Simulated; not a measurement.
# Simulated STM of Cu(100)-(3x1)-In surface alloy

Aim: Tersoff-Hamann images and vacuum spectra of Cu(100)-(3x1)-In surface alloy.

Main program and level: unnamed code; plane-wave DFT, PBE-D3(BJ), built-in PAW, in the first sound run; inputs show where later runs differ.

### 1. Set-up

The cell holds 12 atoms: 11 Cu and 1 In. Its edges and angles: a = 7.658 Å, b = 2.553 Å, c = 22.875 Å, α = 90.0°, β = 90.0°, γ = 90.0°. Vacuum lies along c.

### 2. Relaxation

The structure is relaxed first, because levels and dipoles at a surface follow the positions of the outer atoms.

File input.yaml:

```yaml
crystal:
  lattice:
    - [7.6579664403, 0.0, 0.0]
    - [0.0, 2.5526554801, 0.0]
    - [0.0, 0.0, 22.875]
  atoms:
    - { symbol: Cu, position: [0.16666667, 0.5, 0.3715846995] }
    - { symbol: Cu, position: [0.5, 0.5, 0.3715846995] }
    - { symbol: Cu, position: [0.83333333, 0.5, 0.3715846995] }
    - { symbol: Cu, position: [0.0, 0.0, 0.4504918033] }
    - { symbol: Cu, position: [0.33333333, 0.0, 0.4504918033] }
    - { symbol: Cu, position: [0.66666667, 0.0, 0.4504918033] }
    - { symbol: Cu, position: [0.16666667, 0.5, 0.5293989071] }
    - { symbol: Cu, position: [0.5, 0.5, 0.5293989071] }
    - { symbol: Cu, position: [0.83333333, 0.5, 0.5293989071] }
    - { symbol: Cu, position: [0.0, 0.0, 0.6083060109] }
    - { symbol: Cu, position: [0.33333333, 0.0, 0.6083060109] }
    - { symbol: In, position: [0.66666667, 0.0, 0.6284153005] }
kpoints:
  mp_grid: { grid: [4, 11, 1] }
hamiltonian:
  xc: pbe
  dispersion: d3bj
scf:
  occupations: { method: fermi_dirac, width: 0.1 }
  convergence: { dr2_threshold: 1.0e-08 }
efield:
  axis: 3
  dipole_correction: true
  ramp_position: 0.97
  ramp_width: 0.06
relax:
  f_tol: 0.015
  max_steps: 90
  constraints: [{ sites: [0, 1, 2, 3, 4, 5] }]
output:
  write_potential: true
  write_density: true
  volumetric_format: npy
```

Command:

```
$ dft run input.yaml --threads 4 --pin off --max-ram 6144MiB --backend cpu --events-out ev --progress --plain --runs-dir out
```

Numbers of over 12 decimals in the logs are rounded to 6 here.

Log:

```text
Engine: dft, aarch64-unknown-linux-gnu
Pseudopotentials: kind: paw
Pseudopotential: Cu, paw, valence charge 19, recommended cutoff 420 eV (normal), Cu.paw
Pseudopotential: In, paw, valence charge 13, recommended cutoff 420 eV (normal), In.paw
Functional definition: PBE
  parameter kappa = 0.804
  parameter beta = 0.066725
  exchange = pbe_x(kappa = kappa, mu = beta*pi^2/3)
  correlation = pbe_c(beta = beta)
Crystal: 12 atoms, lattice volume = 447.164 Å³
Basis set: ecut = 420 eV, 8781 PW (Γ), exchange–correlation on 108×36×320 points (8 copies of the dense FFT grid, shifted against one another)
Bands: 134, of which v1, the nominal top of the filled ones, is band 111 counted from 1 (110 counted from 0)
Symmetry: 4 space group operations
Space group: Pmm2 (ITA 25), of the structure as read, at distance tolerance 7.6e-5 Å
k-points: 18 of 44
Non-local potential: Cu, projectors of the file, l = 0: 3, l = 1: 2, l = 2: 3, l = 3: 1
Non-local potential: In, projectors of the file, l = 0: 2, l = 1: 2, l = 2: 2, l = 3: 2
PAW form: soft (Blöchl's): semilocal exchange-correlation on the pseudo side does not see the compensation charge
PAW one-centre angular grid: Cu, 590 points (default); XC on 64 Gauss nodes
PAW one-centre angular grid: In, 590 points (default); XC on 64 Gauss nodes
Initial density: superposition of atomic densities (neutral atoms: chi_scale 0, normalization atom), corrected by the library's trained network
Initial wavefunctions: pseudopotential atomic-orbital guess
Functional: x = pbe(κ = 0.804, μ = 0.219515), c = pbe(β = 0.066725)
SCF iter   1: F=—  HF=-78476.147349 eV  |F-HF|=—  |Δ(HF+E_count)|=         —  Δρ=1.70e-3  dr2=6.37e-2  ethr=1.77e-3  p=0.025 e·Å  D=1.02e-2 V/Å  ΔV_dip=-0.23 eV  dr2_dipole=1.79e-2  V_vac-E_F(+/−)=4.23/4.46 eV  ⟨swp⟩=7.7  Hψ=10443  notcnv=0  defer=98
efield: sawtooth ramp at fractional position 0.9700 (set: `efield.ramp_position`, or a place that a band, a saddle search or an elastic batch's reference lends), width 0.0600; the density the first Hamiltonian is built on has a dipole p = 0.025 e·Å; the dipole correction subtracts the counter field D = 1.02e-2 V/Å, which shifts the + side's vacuum level by -0.23 eV against the − side's; the planar-averaged density in the ramp window peaks in size at 4.6e-5 e/Å³
preconditioner: auto → LDOS  [metal: Δε(μ)=0.028 eV  Ē_g=8.793 eV  σ=0.100 eV  W_gap=0.07  n_scr=76 (ndim 8)  ℏωp=20.3 eV  f_vac=0.616  D(μ)=4.44/eV (n_scr^D=22)  β→1.0]
SCF iter   2: F=—  HF=-78476.166448 eV  |F-HF|=—  |Δ(HF+E_count)|=   1.91e-2  Δρ=3.08e-3  dr2=2.77e-2  ethr=2.87e-5  p=0.023 e·Å  D=9.28e-3 V/Å  ΔV_dip=-0.21 eV  dr2_dipole=1.35e-5  V_vac-E_F(+/−)=4.31/4.52 eV  ⟨swp⟩=2.4  Hψ=4888  notcnv=0  defer=174
SCF iter   3: F=—  HF=-78476.160753 eV  |F-HF|=—  |Δ(HF+E_count)|=   5.70e-3  Δρ=5.50e-4  dr2=1.21e-3  ethr=1.25e-5  p=0.023 e·Å  D=9.16e-3 V/Å  ΔV_dip=-0.21 eV  dr2_dipole=2.47e-5  V_vac-E_F(+/−)=4.31/4.52 eV  ⟨swp⟩=2.1  Hψ=3284  notcnv=0  defer=174
SCF iter   4: F=—  HF=-78476.160789 eV  |F-HF|=—  |Δ(HF+E_count)|=   3.63e-5  Δρ=4.38e-4  dr2=6.86e-4  ethr=5.46e-7  p=0.021 e·Å  D=8.66e-3 V/Å  ΔV_dip=-0.20 eV  dr2_dipole=1.17e-5  V_vac-E_F(+/−)=4.31/4.50 eV  ⟨swp⟩=2.8  Hψ=4576  notcnv=0  defer=174
SCF iter   5: F=—  HF=-78476.160789 eV  |F-HF|=—  |Δ(HF+E_count)|=   1.78e-7  Δρ=2.68e-4  dr2=2.41e-4  ethr=3.09e-7  p=0.021 e·Å  D=8.55e-3 V/Å  ΔV_dip=-0.20 eV  dr2_dipole=2.68e-6  V_vac-E_F(+/−)=4.31/4.51 eV  ⟨swp⟩=2.1  Hψ=3117  notcnv=0  defer=174
SCF iter   6: F=—  HF=-78476.160790 eV  |F-HF|=—  |Δ(HF+E_count)|=   1.45e-6  Δρ=9.61e-5  dr2=3.19e-5  ethr=1.09e-7  p=0.021 e·Å  D=8.44e-3 V/Å  ΔV_dip=-0.19 eV  dr2_dipole=2.38e-7  V_vac-E_F(+/−)=4.32/4.51 eV  ⟨swp⟩=2.0  Hψ=3253  notcnv=0  defer=174
SCF iter   7: F=—  HF=-78476.160794 eV  |F-HF|=—  |Δ(HF+E_count)|=   3.18e-6  Δρ=2.78e-5  dr2=4.37e-6  ethr=1.44e-8  p=0.021 e·Å  D=8.39e-3 V/Å  ΔV_dip=-0.19 eV  dr2_dipole=8.61e-8  V_vac-E_F(+/−)=4.32/4.51 eV  ⟨swp⟩=2.0  Hψ=3331  notcnv=0  defer=174
SCF iter   8: F=—  HF=-78476.161031 eV  |F-HF|=—  |Δ(HF+E_count)|=   2.37e-4  Δρ=2.00e-5  dr2=1.43e-6  ethr=1.97e-9  p=0.021 e·Å  D=8.34e-3 V/Å  ΔV_dip=-0.19 eV  dr2_dipole=3.34e-8  V_vac-E_F(+/−)=4.32/4.51 eV  ⟨swp⟩=2.0  Hψ=3453  notcnv=0  defer=174
SCF iter   9: F=—  HF=-78476.161032 eV  |F-HF|=—  |Δ(HF+E_count)|=   7.78e-7  Δρ=4.06e-6  dr2=9.09e-8  ethr=6.42e-10  p=0.021 e·Å  D=8.32e-3 V/Å  ΔV_dip=-0.19 eV  dr2_dipole=1.36e-9  V_vac-E_F(+/−)=4.32/4.51 eV  ⟨swp⟩=2.0  Hψ=3283  notcnv=0  defer=174
SCF iter  10: F=—  HF=-78476.161032 eV  |F-HF|=—  |Δ(HF+E_count)|=   3.23e-7  Δρ=3.06e-6  dr2=3.68e-8  ethr=4.10e-11  p=0.021 e·Å  D=8.31e-3 V/Å  ΔV_dip=-0.19 eV  dr2_dipole=8.41e-11  V_vac-E_F(+/−)=4.32/4.51 eV  ⟨swp⟩=2.0  Hψ=3467  notcnv=0  defer=174
SCF iter  11: F=—  HF=-78476.161032 eV  |F-HF|=—  |Δ(HF+E_count)|=   2.85e-8  Δρ=1.81e-6  dr2=1.45e-8  ethr=1.66e-11  p=0.021 e·Å  D=8.31e-3 V/Å  ΔV_dip=-0.19 eV  dr2_dipole=5.46e-10  V_vac-E_F(+/−)=4.32/4.51 eV  ⟨swp⟩=2.0  Hψ=3266  notcnv=0  defer=174
SCF iter  12: F=-78476.161032 eV  HF=-78476.161032 eV  |F-HF|=1.82e-8  |Δ(HF+E_count)|=   2.59e-8  Δρ=6.91e-7  dr2=2.47e-9  ethr=4.50e-12  p=0.021 e·Å  D=8.30e-3 V/Å  ΔV_dip=-0.19 eV  dr2_dipole=2.55e-10  V_vac-E_F(+/−)=4.32/4.51 eV  ⟨swp⟩=9.0  Hψ=15003  notcnv=0
SCF 1 converged in 12 iterations: F = -78476.161032 eV  dr2 = 2.47e-9
  greatest PAW one-centre occupation: 1.000 electrons in one spin orbital (limit 2), on the Cu atom at site 0 (counted from 0), in its partial waves of l = 0
relax step   1: F+E_penalty+E_count = -78476.16103213 eV  Δ(F+E_penalty+E_count) = +0.000e0 eV  max|allowed force component| = 5.668e-1 eV/Å  Δτ_max = 0.0000 Å  (12 SCF iters, accepted)
Initial density: handed on by an earlier stage of this run
Initial wavefunctions: those handed on with the density
iter 1 solved again at ethr=7.65e-6 eV; its pass at ethr=3.10e-3 eV (dr2=1.70e-2 eV) is discarded
SCF iter   1: F=—  HF=-78476.214000 eV  |F-HF|=—  |Δ(HF+E_count)|=         —  Δρ=2.53e-3  dr2=1.59e-2  ethr=7.65e-6  p=0.021 e·Å  D=8.30e-3 V/Å  ΔV_dip=-0.19 eV  dr2_dipole=1.26e-4  V_vac-E_F(+/−)=4.32/4.51 eV  ⟨swp⟩=3.0  Hψ=8519  notcnv=0  defer=195
[...]
SCF 3 converged in 11 iterations: F = -78476.228547 eV  dr2 = 9.43e-9
relax step   3: F+E_penalty+E_count = -78476.22854671 eV  Δ(F+E_penalty+E_count) = -2.049e-2 eV  max|allowed force component| = 4.812e-2 eV/Å  Δτ_max = 0.0813 Å  (11 SCF iters, accepted)
SCF iter   1: F=—  HF=-78476.229055 eV  |F-HF|=—  |Δ(HF+E_count)|=         —  Δρ=4.85e-4  dr2=5.29e-4  ethr=6.75e-6  p=0.023 e·Å  D=9.44e-3 V/Å  ΔV_dip=-0.22 eV  dr2_dipole=6.08e-7  V_vac-E_F(+/−)=4.30/4.51 eV  ⟨swp⟩=3.3  Hψ=4992  notcnv=0  defer=195
efield: sawtooth ramp at fractional position 0.9700 (set: `efield.ramp_position`, or a place that a band, a saddle search or an elastic batch's reference lends), width 0.0600; the density the first Hamiltonian is built on has a dipole p = 0.023 e·Å; the dipole correction subtracts the counter field D = 9.44e-3 V/Å, which shifts the + side's vacuum level by -0.22 eV against the − side's; the planar-averaged density in the ramp window peaks in size at 2.2e-5 e/Å³
preconditioner: auto → LDOS  [metal: Δε(μ)=0.034 eV  Ē_g=8.862 eV  σ=0.100 eV  W_gap=0.08  n_scr=76 (ndim 8)  ℏωp=20.3 eV  f_vac=0.618  D(μ)=4.18/eV (n_scr^D=22)  β→1.0]
SCF iter   2: F=—  HF=-78476.228964 eV  |F-HF|=—  |Δ(HF+E_count)|=   9.12e-5  Δρ=4.23e-4  dr2=6.19e-4  ethr=2.38e-7  p=0.024 e·Å  D=9.59e-3 V/Å  ΔV_dip=-0.22 eV  dr2_dipole=2.62e-5  V_vac-E_F(+/−)=4.29/4.51 eV  ⟨swp⟩=2.4  Hψ=4928  notcnv=0  defer=195
SCF iter   3: F=—  HF=-78476.228994 eV  |F-HF|=—  |Δ(HF+E_count)|=   3.01e-5  Δρ=5.04e-4  dr2=6.88e-4  ethr=2.38e-7  p=0.023 e·Å  D=9.46e-3 V/Å  ΔV_dip=-0.22 eV  dr2_dipole=1.53e-5  V_vac-E_F(+/−)=4.30/4.51 eV  ⟨swp⟩=2.2  Hψ=4189  notcnv=0  defer=195
SCF iter   4: F=—  HF=-78476.228865 eV  |F-HF|=—  |Δ(HF+E_count)|=   1.29e-4  Δρ=1.67e-4  dr2=7.83e-5  ethr=2.38e-7  p=0.023 e·Å  D=9.49e-3 V/Å  ΔV_dip=-0.22 eV  dr2_dipole=1.33e-6  V_vac-E_F(+/−)=4.29/4.51 eV  ⟨swp⟩=2.0  Hψ=3211  notcnv=0  defer=195
SCF iter   5: F=—  HF=-78476.228826 eV  |F-HF|=—  |Δ(HF+E_count)|=   3.92e-5  Δρ=7.16e-5  dr2=1.31e-5  ethr=3.53e-8  p=0.023 e·Å  D=9.49e-3 V/Å  ΔV_dip=-0.22 eV  dr2_dipole=5.40e-8  V_vac-E_F(+/−)=4.29/4.51 eV  ⟨swp⟩=2.0  Hψ=3432  notcnv=0  defer=195
SCF iter   6: F=—  HF=-78476.229041 eV  |F-HF|=—  |Δ(HF+E_count)|=   2.15e-4  Δρ=1.35e-5  dr2=5.67e-7  ethr=5.91e-9  p=0.023 e·Å  D=9.50e-3 V/Å  ΔV_dip=-0.22 eV  dr2_dipole=2.27e-8  V_vac-E_F(+/−)=4.29/4.51 eV  ⟨swp⟩=2.0  Hψ=3651  notcnv=0  defer=195
SCF iter   7: F=—  HF=-78476.229041 eV  |F-HF|=—  |Δ(HF+E_count)|=   1.25e-7  Δρ=3.54e-6  dr2=4.65e-8  ethr=2.55e-10  p=0.023 e·Å  D=9.50e-3 V/Å  ΔV_dip=-0.22 eV  dr2_dipole=2.93e-10  V_vac-E_F(+/−)=4.29/4.51 eV  ⟨swp⟩=2.5  Hψ=3973  notcnv=0  defer=195
SCF iter   8: F=—  HF=-78476.229042 eV  |F-HF|=—  |Δ(HF+E_count)|=   1.08e-7  Δρ=2.35e-6  dr2=2.24e-8  ethr=4.50e-12  p=0.023 e·Å  D=9.50e-3 V/Å  ΔV_dip=-0.22 eV  dr2_dipole=4.89e-10  V_vac-E_F(+/−)=4.29/4.51 eV  ⟨swp⟩=9.8  Hψ=16558  notcnv=0
SCF iter   9: F=-78476.229042 eV  HF=-78476.229042 eV  |F-HF|=1.75e-9  |Δ(HF+E_count)|=   4.89e-8  Δρ=1.60e-6  dr2=9.74e-9  ethr=4.50e-12  p=0.023 e·Å  D=9.51e-3 V/Å  ΔV_dip=-0.22 eV  dr2_dipole=4.54e-10  V_vac-E_F(+/−)=4.29/4.51 eV  ⟨swp⟩=7.2  Hψ=15308  notcnv=0
SCF 4 converged in 9 iterations: F = -78476.229042 eV  dr2 = 9.74e-9
relax step   4: F+E_penalty+E_count = -78476.22904158 eV  Δ(F+E_penalty+E_count) = -4.949e-4 eV  max|allowed force component| = 4.544e-3 eV/Å  Δτ_max = 0.0144 Å  (9 SCF iters, accepted)
NSCF: frozen V_eff on 18 k-points
the band table was solved once a step of the walk had ended and its energy, with any forces and stress, was formed, with the checks that follow a solve (12400 applications of the Hamiltonian). They found nothing against the state; the energy, forces and stress were not computed again (output.eigenvalues in the input reference)
WARN: The output density's exchange-correlation potential varies sharply where the density is thin. Do not read a vacuum level from v_tot or v_xc, or from such a field of the output density. On a cell that repeats whose density bears no net charge and no dipole along the vacuum's axis use v_es (v_loc + v_h of the components); under efield.dipole_correction with no amplitude use v_es + v_field, which holds any externa [...]
SCF converged after 9 iterations
Free energy (F): -78476.229042 eV
Harris-Foulkes:  -78476.229042 eV  (|F-HF|=1.75e-9)
Internal energy: -78476.092959 eV  (E = F + TS)
E sigma→0 (E₀):  -78476.161000 eV
Entropy (-TS):   -0.136083 eV (-11.340 meV/atom)
Fermi energy:    2.626446 eV
Dipole field:    D = 0.009524 V/Å  (p = 0.023536 e·Å, saw-weighted, corrected)
Work function:   Φ+ = 4.2936 eV   Φ− = 4.5114 eV
Levels:          The Fermi level and band energies are counted from a zero that moves with the ramp; work functions are not
--- Per-component energies (eV) ---
  E_band       = -7006.420668
  E_kinetic    = 3542.575764
  E_local      = -463436.453031  (includes V_loc(G=0)·N_el)
  E_nonlocal   = 4672.278441
  E_hartree    = 227440.299313
  E_xc         = -1195.382001
  E_vxc        = -1363.455924  (∫ρ·V_xc dr)
  E_paw        = -22461.950582  (= ΣΔE_a)
  E_vpaw       = -5302.617083  (= ΣTr[D̂ρ^β])
  E_aug_tail   = 0.003055  (compensation charges beyond the density's cutoff)
  E_efield     = 0.000112  (sawtooth field / dipole correction)
  E_vefield    = 0.631383  (∫n·V_field dr)
  E_ewald      = 172967.447341
  E_disp       = -4.911370  (pairwise vdW)
  E_smearing   = -0.136083  (= −TS)
  E_closure    = 0.000000  (closes the sum)
  Σ components = -78476.229042   (vs F -78476.229042, Δ=0.00e0)
--- Forces (eV/Å), atoms counted from 1 ---
  atom   1  Cu     0.00000000     0.00000000     0.27112950
  atom   2  Cu     0.02864834     0.00000000     0.25870173
  atom   3  Cu    -0.02864834     0.00000000     0.25870173
  atom   4  Cu    -0.07031967     0.00000000    -0.28676435
  atom   5  Cu     0.07031967     0.00000000    -0.28676435
  atom   6  Cu    -0.00000000     0.00000000    -0.21213289
  atom   7  Cu     0.00000000     0.00000000     0.00454442
  atom   8  Cu    -0.00151168     0.00000000    -0.00406284
  atom   9  Cu     0.00151168     0.00000000    -0.00406284
  atom  10  Cu    -0.00093026     0.00000000    -0.00057682
  atom  11  Cu     0.00093026     0.00000000    -0.00057682
  atom  12  In     0.00000000     0.00000000     0.00181010
  max |Σ_I F_I| component: 5.34e-5 eV/Å
--- Band table (eV; the first three rows and the last of 18) ---
  k-point 0: bands = [... 107 lower, 1.0953, 1.1070, 1.1261, 1.1472, 1.1796, 1.8116, 2.0014, 3.0162, ... 19 higher]
  k-point 1: bands = [... 107 lower, 1.0997, 1.1240, 1.1333, 1.1661, 1.4210, 2.1074, 2.3270, 3.3679, ... 19 higher]
  k-point 2: bands = [... 107 lower, 1.0865, 1.1564, 1.3768, 1.4086, 2.0474, 2.7611, 3.0365, 4.1850, ... 19 higher]
  k-point 17: bands = [... 107 lower, 2.6459, 2.8207, 3.6032, 3.7324, 3.9339, 4.2482, 4.5887, 4.7430, ... 19 higher]
--- Relaxed structure (4 steps of the walk, 4 accepted, 0 SCFs on fresh bases) ---
  F+E_penalty+E_count = -78476.22904158 eV   max|allowed force component| = 4.544e-3 eV/Å
  atoms:
    - { symbol: Cu, position: [0.166667, 0.5, 0.371585] }
    - { symbol: Cu, position: [0.500000, 0.5, 0.371585] }
    - { symbol: Cu, position: [0.833333, 0.5, 0.371585] }
    - { symbol: Cu, position: [1.6666666704153363e-9, 0.0, 0.450492] }
    - { symbol: Cu, position: [0.333333, 0.0, 0.450492] }
    - { symbol: Cu, position: [0.666667, 0.0, 0.450492] }
    - { symbol: Cu, position: [0.166667, 0.5, 0.526929] }
    - { symbol: Cu, position: [0.502934, 0.5, 0.528676] }
    - { symbol: Cu, position: [0.830400, 0.5, 0.528676] }
    - { symbol: Cu, position: [0.00705505, 0.0, 0.603643] }
    - { symbol: Cu, position: [0.326278, 0.0, 0.603643] }
    - { symbol: In, position: [0.666667, 0.0, 0.631144] }
```

Elapsed: 3.1 min, on 4 threads of Arm Neoverse V1, shared host; peak memory 1.8 GiB; 12 min of CPU time.

Step by step:

| step | energy less that of the first step (eV) | largest force component (eV/Å) |
| --- | --- | --- |
| 1 | 0.0000 | 0.5668 |
| 2 | -0.0470 | 0.2782 |
| 3 | -0.0675 | 0.0481 |
| 4 | -0.0680 | 0.0045 |

Forces are held to the 4 operations that the run works with; a distortion that breaks them can't arise in this run.

The atoms that moved most (Å):

| atom | dx | dy | dz | length |
| --- | --- | --- | --- | --- |
| Cu10 | 0.054 | 0.000 | -0.107 | 0.120 |
| Cu11 | -0.054 | 0.000 | -0.107 | 0.120 |
| In12 | 0.000 | 0.000 | 0.062 | 0.062 |
| Cu7 | 0.000 | 0.000 | -0.057 | 0.057 |
| Cu8 | 0.022 | 0.000 | -0.017 | 0.028 |
| Cu9 | -0.022 | 0.000 | -0.017 | 0.028 |

This step gave:

```
energy at zero smearing        : -78476.1610 eV
work function, upper face      : 4.294 eV
work function, lower face      : 4.511 eV
dipole along the normal        : 0.02354 e·Å
step between the vacuum levels : -0.2179 eV
```

The relaxation took 4 steps and lowered the energy by 0.068 eV; the largest force on the free atoms ends at 0.0045 eV/Å.

The work function of the upper face is 4.29 eV.

(Continued in part 2 of 3.)

[Logs are printed without paths, hosts, clocks, repeated set-up lines and the standing remarks that a program may print on its own settings, such as how far it seeks lower states.]

[Hosts, paths, dates, database ids (printed as entryN), source tags and the programs' standing remarks are cut or masked in the printed files.]
